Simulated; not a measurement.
# AlP monolayer: modes against uniaxial strain along a, the zigzag direction, with the width clamped, part 2 of 3

Aim: how do the optical modes of AlP monolayer shift and split under this strain?

DFT PBE, scalar-relativistic, plane waves, PAW; PAW set soft_1.

So far: The starting structure; Bringing the structure to rest.

### 3. Tight relaxation

Phonons need small forces and stress, so the relaxation is finished with tight tolerances on 9×9×1 k points.

The input, input.yaml:

```yaml
crystal:
  lattice:
    - [3.9392679771, 0.0, 0.0]
    - [-1.9696339886, 3.4115061405, 0.0]
    - [0.0, 0.0, 24.4]
  atoms:
    - { symbol: Al, position: [0.3333333333, 0.6666666667, 0.4098436716] }
    - { symbol: P, position: [0.6666666667, 0.3333333333, 0.4098284596] }
  periodic: [true, true, false]
kpoints:
  mp_grid: { grid: [9, 9, 1] }
hamiltonian:
  xc: pbe
  pseudopotentials: { kind: paw, paw: { folder: soft_1 } }
scf:
  occupations: { method: fixed }
output:
  forces: true
  stress: true
  eigenvalues: true
  write_density: true
  write_potential: true
  elf: true
  volumetric_format: npy
relax:
  adjacent_minimum: "off"
  f_tol: 0.001
  max_steps: 60
  cell: { stress_2d_tol: 0.002 }
```

Run with:

```bash
$ dft run input.yaml --threads 4 --pin off --max-ram 16384MiB --backend cpu --events-out ev --progress --plain --runs-dir out
```

Numbers of over 12 decimals in the logs are rounded to 6 here.

The program printed:

```text
[...]
Crystal: 2 atoms, lattice volume = 327.908 Å³
Basis set: ecut = 420 eV, 6513 PW (Γ), exchange–correlation on 54×54×360 points (8 copies of the dense FFT grid, shifted against one another)
Bands: 8, of which v1, the nominal top of the filled ones, is band 4 counted from 1 (3 counted from 0)
Symmetry: 12 space group operations
[...]
° read free of the cell's end (the report's vacuum.weakly_bound_levels)
--- Relaxed structure (2 steps of the walk, 2 accepted, 1 SCFs on fresh bases) ---
[...]
cell:  # Å, volume = 327.8957 Å³
    - [3.939196, 2.8866979772986864e-11, 0.0]
    - [-1.969598, 3.411444, 0.0]
    - [0.0, 0.0, 24.4]
  atoms:
    - { symbol: Al, position: [0.333333, 0.666667, 0.409836] }
    - { symbol: P, position: [0.666667, 0.333333, 0.409836] }
[key lines of the parts left out:]
SCF converged after 10 iterations
Free energy (F): -1293.397941 eV
Fermi energy:    -5.350941 eV
P = ½ c Tr σ = -0.0014 N/m
```

Elapsed: 3.9 s, on 4 threads of Arm Neoverse V2, shared host; peak memory 0.5 GiB.

Little changed from the start: no atom moved by 0.005 Å and no cell edge by 0.1 %.

This step gave:

```
gap on the k-mesh : 2.319 eV
```

ELF in the ab plane at fractional z = 0.410, with atoms of Al and P within 0.2 Å of it. It is the smooth field of the valence electrons, not physical close to the nuclei.

Ten even steps from '_' (0.02) to '@' (0.93), each cell a mean:
```
____..==##@@@@@@%%**--..____
__..::--++####**++--::..____
------::........::----::::::
****--__..::__..==****++++++
%%%%==__==--..++%%%%##**####
@@@@++____..**@@@@@@####%%@@
@@@@++__..++@@@@@@%%++**%%@@
@@%%==::++@@@@@@##::__--%%@@
%%**----##@@@@##--____--%%@@
**--::==**%%%%==______++%%%%
--....--**####==::::==**##**
..__..--++##############++--
____..--**%%@@@@@@@@##++::..
____..--**@@@@@@@@%%**--..__
```
Columns run along a (3.9 Å), rows up along b (3.9 Å). Atoms in or near the plane, at fractional coordinates: Al at (0.33, 0.67), P at (0.67, 0.33).

Valence density in the ab plane at fractional z = 0.410, with atoms of Al and P within 0.2 Å of it. It is the smooth field of the valence electrons, not physical close to the nuclei.

Values in e/Å³, 14 rows by 14 columns, each cell a mean:
```
0.04 0.05 0.08 0.14 0.24 0.35 0.42 0.41 0.34 0.22 0.13 0.08 0.05 0.04
0.06 0.07 0.11 0.16 0.22 0.26 0.28 0.27 0.22 0.16 0.11 0.07 0.05 0.05
0.11 0.13 0.16 0.16 0.14 0.13 0.13 0.15 0.17 0.16 0.13 0.10 0.09 0.09
0.20 0.21 0.19 0.13 0.08 0.06 0.08 0.15 0.20 0.21 0.19 0.18 0.17 0.18
0.33 0.31 0.21 0.10 0.06 0.06 0.11 0.24 0.31 0.33 0.33 0.32 0.32 0.33
0.47 0.38 0.22 0.10 0.07 0.12 0.25 0.41 0.50 0.54 0.55 0.54 0.55 0.54
0.54 0.39 0.22 0.12 0.13 0.24 0.40 0.58 0.69 0.71 0.64 0.65 0.73 0.69
0.48 0.33 0.20 0.17 0.22 0.36 0.52 0.75 0.77 0.51 0.38 0.59 0.81 0.71
0.35 0.24 0.17 0.17 0.24 0.39 0.58 0.74 0.53 0.18 0.21 0.56 0.75 0.58
0.21 0.14 0.12 0.15 0.23 0.40 0.60 0.60 0.31 0.15 0.34 0.61 0.57 0.37
0.11 0.08 0.09 0.12 0.22 0.40 0.58 0.60 0.48 0.47 0.58 0.55 0.36 0.21
0.06 0.05 0.07 0.11 0.21 0.40 0.60 0.75 0.76 0.71 0.57 0.37 0.20 0.11
0.04 0.04 0.06 0.11 0.21 0.40 0.59 0.75 0.73 0.56 0.36 0.20 0.10 0.06
0.03 0.04 0.06 0.12 0.22 0.39 0.53 0.61 0.54 0.37 0.22 0.12 0.06 0.04
```
Columns run along a (3.9 Å), rows up along b (3.9 Å). Atoms in or near the plane, at fractional coordinates: Al at (0.33, 0.67), P at (0.67, 0.33).

Electrostatic potential energy in the ab plane at fractional z = 0.410, with atoms of Al and P within 0.2 Å of it. With pseudopotentials it is smooth inside the atoms' cores, unlike the true potential.

Ten even steps from '0' (-53 eV) to '9' (-1 eV), each cell a mean:
```
99998777789999
99986666689999
99766876689999
98669996689999
87689986788888
86689867876678
76677667742247
87666786200037
88778873000047
99999861000168
99999850001589
99999852235899
99999876678999
99999888889999
```
Columns run along a (3.9 Å; values clipped at the 3rd and 97th percentile), rows up along b (3.9 Å). Atoms in or near the plane, at fractional coordinates: Al at (0.33, 0.67), P at (0.67, 0.33).

The forces vanish by symmetry, within the tolerances set. Within 0.01 Å the structure now has space group P-6m2, not the P3m1 of the start.

### 4. Zone-centre response at rest

The force constants come from the linear response of the density to a displacement.

The modes at rest are the reference of the series.

input.yaml, the sections that differ from step 3:

```yaml
crystal:
  lattice:
    - [3.9391964368, 0.0, 0.0]
    - [-1.9695982184, 3.4114441847, 0.0]
    - [0.0, 0.0, 24.4]
  atoms:
    - { symbol: Al, position: [0.3333333333, 0.6666666667, 0.4098360656] }
    - { symbol: P, position: [0.6666666667, 0.3333333333, 0.4098360656] }
  periodic: [true, true, false]
output:
  eigenvalues: true
phonons:
  method: dfpt
# kpoints, hamiltonian, scf: as in step 3
# relax: removed
```

The program printed:

```text
Warning: crystal.symmetry: narrowed to the stabiliser of the run's FFT grids — unitary ops 12 → 6. A phonons.method: dfpt run fills in the rows of the dynamical matrix that it does not solve by its symmetry operations, which is exact only for operations that map its FFT grids onto themselves: filled in by any other, the frequencies could depend on the order in which like atoms are typed, or, by more than the grids' own error, on where the crystal sits among the grids' points. Excluded: 6 operations. The run can therefore solve more perturbations, solve them on more k-points, or both, and cost more. [rest of the remark cut]
[...]
Crystal: 2 atoms, lattice volume = 327.896 Å³
Basis set: ecut = 420 eV, 6513 PW (Γ), exchange–correlation on 54×54×360 points (8 copies of the dense FFT grid, shifted against one another)
Bands: 8, of which v1, the nominal top of the filled ones, is band 4 counted from 1 (3 counted from 0)
Symmetry: 12 space group operations
k-points: 25 of 81 (irreducible under 2 space group operations, time reversal used)
[...]
SCF iter   1: F=—  HF=-1294.065130 eV  |F-HF|=—  |Δ(HF+E_count)|=         —  Δρ=1.91e-2  dr2=2.22e0  ethr=3.10e-3  ⟨swp⟩=7.8  Hψ=1860  notcnv=0  defer=47
[...]
SCF iter   9: F=-1293.397941 eV  HF=-1293.397941 eV  |F-HF|=1.75e-11  |Δ(HF+E_count)|=  1.81e-10  Δρ=7.33e-8  dr2=3.17e-11  ethr=1.25e-12  ⟨swp⟩=19.0  Hψ=2829  notcnv=0
SCF 1 converged in 9 iterations: F = -1293.397941 eV  dr2 = 3.17e-11
[...]
DFPT response loops at Γ: preconditioner auto → none (the input reference at scf.mixing.eps_inf says where Resta's filter doesn't serve); β = 0.50; Broyden in place of MSR1
SCF converged after 9 iterations
Free energy (F): -1293.397941 eV
[...]
Internal energy: -1293.397941 eV  (E = F + TS)
E sigma→0 (E₀):  -1293.397941 eV
Fermi energy:    -5.350934 eV
[...]
--- Band table (eV; the first three rows and the last of 25) ---
[...]
° read free of the cell's end (the report's vacuum.weakly_bound_levels)
--- Phonons (Γ-DFPT): 4 representative perturbations + reference, on 25 of 81 k-points (Σ response iterations 13) ---
  ASR residual: 1.702e-4 → 0.000e0 eV/Å²; symmetrization residual: 4.117e-6 eV/Å²
  The last average, over the group as it would stand without the narrowing to the FFT grids, took up to 8.882e-15 eV/Å² of the zone centre's force constants
  ASR residual per site (eV/Å²): 6.58e-6 1.70e-4
  Γ frequencies (cm⁻¹): 0.00 0.00 0.00 54.95 523.84 523.84
  non-analytic LO–TO correction: not included (Born effective charges unavailable; polar crystals: no LO–TO splitting at Γ)
```

It took 7.2 s on 4 threads; peak memory 0.72 GiB.

Numbers from this step:

```
sum-rule residual before enforcement                    : 1.70e-4 eV/Å²
point group                                             : -6m2
highest optical mode at the zone centre (no LO-TO term) : 523.8 cm⁻¹
lowest optical zone-centre mode                         : 54.95 cm⁻¹
```

Without the LO-TO term. Patterns of degenerate modes are one choice out of their space. Modes at Γ, with each element's share of the kinetic energy:

```csv
mode,frequency (cm⁻¹),symmetry,Al %,P %
1,0.0,acoustic,47,53
2,0.0,acoustic,47,53
3,0.0,acoustic,47,53
4,55.0,A2'',53,47
5,523.8,E',53,47
6,523.8,E',53,47
```

Displacements in mode 4 (55.0 cm⁻¹), the largest set to 1:
```
Al1  0.00  0.00  1.00
P2   0.00  0.00 -0.87
```

Displacements in mode 6 (523.8 cm⁻¹), the largest set to 1:
```
Al1  1.00  0.00  0.00
P2  -0.87  0.00  0.00
```

Before it was imposed, the acoustic sum rule was missed by 1.7e-4 eV/Å². Small misses are needed for a sound result but don't prove that mesh and cutoff are converged. The lowest optical mode is real, 55.0 cm⁻¹.

### 5. Relaxation of a member: uniaxial strain of +5 % along a, the zigzag direction, with the width clamped

The cell takes a uniaxial strain of +5 % along a, the zigzag direction, with the width clamped. The cell is held, and the atoms relax in it.

input.yaml, the sections that differ from step 4:

```yaml
crystal:
  lattice:
    - [4.1361562588, 0.0, 0.0]
    - [-2.0680781294, 3.4114441847, 0.0]
    - [0.0, 0.0, 24.4]
  atoms:
    - { symbol: Al, position: [0.3312581638, 0.6625163276, 0.4098360656] }
    - { symbol: P, position: [0.6687418362, 0.3374836724, 0.4098360656] }
  periodic: [true, true, false]
output:
  forces: true
  stress: true
  eigenvalues: true
relax:
  adjacent_minimum: "off"
  f_tol: 0.001
  max_steps: 60
# kpoints, hamiltonian, scf: as in step 4
# phonons: removed
```

The program printed:

```text
[...]
--- Relaxed structure (4 steps of the walk, 4 accepted, 0 SCFs on fresh bases) ---
  F+E_penalty+E_count = -1293.32593329 eV   max|allowed force component| = 9.077e-5 eV/Å
  cell:  # Å, volume = 344.2905 Å³
    - [4.1361562588, 0.0, 0.0]
    - [-2.0680781294, 3.4114441847, 0.0]
    - [0.0, 0.0, 24.4]
  atoms:
    - { symbol: Al, position: [0.330826, 0.661653, 0.4098360656] }
    - { symbol: P, position: [0.669174, 0.338347, 0.4098360656] }
[key lines of the parts left out:]
SCF converged after 2 iterations
Free energy (F): -1293.325933 eV
Fermi energy:    -5.334671 eV
P = ½ c Tr σ = -2.3592 N/m
```

Elapsed: 7.6 s, on 4 threads; peak memory 0.57 GiB; 29 s of CPU time.

No atom moved by 0.005 Å in the relaxation.

This step gave:

| Quantity | Value |
| --- | --- |
| gap on the k-mesh | 1.707 eV |
| area per atom | 7.055 Å² |

The largest force component left is 0.094 meV/Å.

### 6. Zone-centre modes of the member: uniaxial strain of +5 % along a, the zigzag direction, with the width clamped

The zone-centre modes follow for uniaxial strain of +5 % along a, the zigzag direction, with the width clamped.

input.yaml, the sections that differ from step 5:

```yaml
crystal:
  lattice:
    - [4.1361562588, 0.0, 0.0]
    - [-2.0680781294, 3.4114441847, 0.0]
    - [0.0, 0.0, 24.4]
  atoms:
    - { symbol: Al, position: [0.3308263151, 0.6616526303, 0.4098360656] }
    - { symbol: P, position: [0.6691736849, 0.3383473697, 0.4098360656] }
  periodic: [true, true, false]
output:
  eigenvalues: true
phonons:
  method: dfpt
# kpoints, hamiltonian, scf: as in step 5
# relax: removed
```

The program printed:

```text
[...]
Crystal: 2 atoms, lattice volume = 344.290 Å³
Basis set: ecut = 420 eV, 6737 PW (Γ), exchange–correlation on 60×60×360 points (8 copies of the dense FFT grid, shifted against one another)
Bands: 8, of which v1, the nominal top of the filled ones, is band 4 counted from 1 (3 counted from 0)
Symmetry: 4 space group operations
k-points: 25 of 81 (irreducible under 2 space group operations, time reversal used)
[...]
SCF iter   1: F=—  HF=-1293.954608 eV  |F-HF|=—  |Δ(HF+E_count)|=         —  Δρ=1.81e-2  dr2=2.18e0  ethr=3.10e-3  ⟨swp⟩=7.4  Hψ=1877  notcnv=0  defer=48
[...]
SCF iter  10: F=-1293.325933 eV  HF=-1293.325933 eV  |F-HF|=4.55e-13  |Δ(HF+E_count)|=  2.14e-11  Δρ=1.53e-8  dr2=1.41e-12  ethr=1.25e-12  ⟨swp⟩=8.1  Hψ=971  notcnv=0
SCF 1 converged in 10 iterations: F = -1293.325933 eV  dr2 = 1.41e-12
[...]
SCF converged after 10 iterations
Free energy (F): -1293.325933 eV
[...]
Internal energy: -1293.325933 eV  (E = F + TS)
E sigma→0 (E₀):  -1293.325933 eV
Fermi energy:    -5.334663 eV
[...]
--- Band table (eV; the first three rows and the last of 25) ---
[...]
° read free of the cell's end (the report's vacuum.weakly_bound_levels)
[...]
ASR residual: 3.767e-5 → 0.000e0 eV/Å²; symmetrization residual: 3.226e-6 eV/Å²
[...]
ASR residual per site (eV/Å²): 3.25e-6 3.77e-5
  Γ frequencies (cm⁻¹): 0.00 0.00 0.00 98.14 461.14 477.43
[...]
```

The job ended after 9.6 s (4 threads; peak memory 0.79 GiB; 35 s of CPU time).

Numbers from this step:

```
sum-rule residual before enforcement                    : 3.77e-5 eV/Å²
point group                                             : mm2
highest optical mode at the zone centre (no LO-TO term) : 477.4 cm⁻¹
lowest optical zone-centre mode                         : 98.14 cm⁻¹
```

Without the LO-TO term. Patterns of degenerate modes are one choice out of their space. The modes at Γ (shares of kinetic energy by element, %):

```csv
mode,frequency (cm⁻¹),symmetry,Al %,P %
1,0.0,acoustic,47,53
2,0.0,acoustic,47,53
3,0.0,acoustic,47,53
4,98.1,B1,53,47
5,461.1,B2,53,47
6,477.4,A1,53,47
```

Displacements in mode 4 (98.1 cm⁻¹), the largest set to 1:
```
Al1  0.00  0.00  1.00
P2   0.00  0.00 -0.87
```

Displacements in mode 5 (461.1 cm⁻¹), the largest set to 1:
```
Al1  1.00  0.00  0.00
P2  -0.87  0.00  0.00
```

The lowest optical mode is real, 98.1 cm⁻¹, and the highest lies at 477.4 cm⁻¹.

Between step 4 and this run (strain 5 %) the value for the highest optical mode at the zone centre (no LO-TO term) moves from 524 cm⁻¹ to 477 cm⁻¹ (-9 %).

[end of part 2 of 3]

[Logs are printed without paths, hosts, clocks, repeated set-up lines and the standing remarks that a program may print on its own settings, such as how far it seeks lower states.]

[Hosts, paths, dates, database ids (printed as entryN), source tags and the programs' standing remarks are cut or masked in the printed files.]
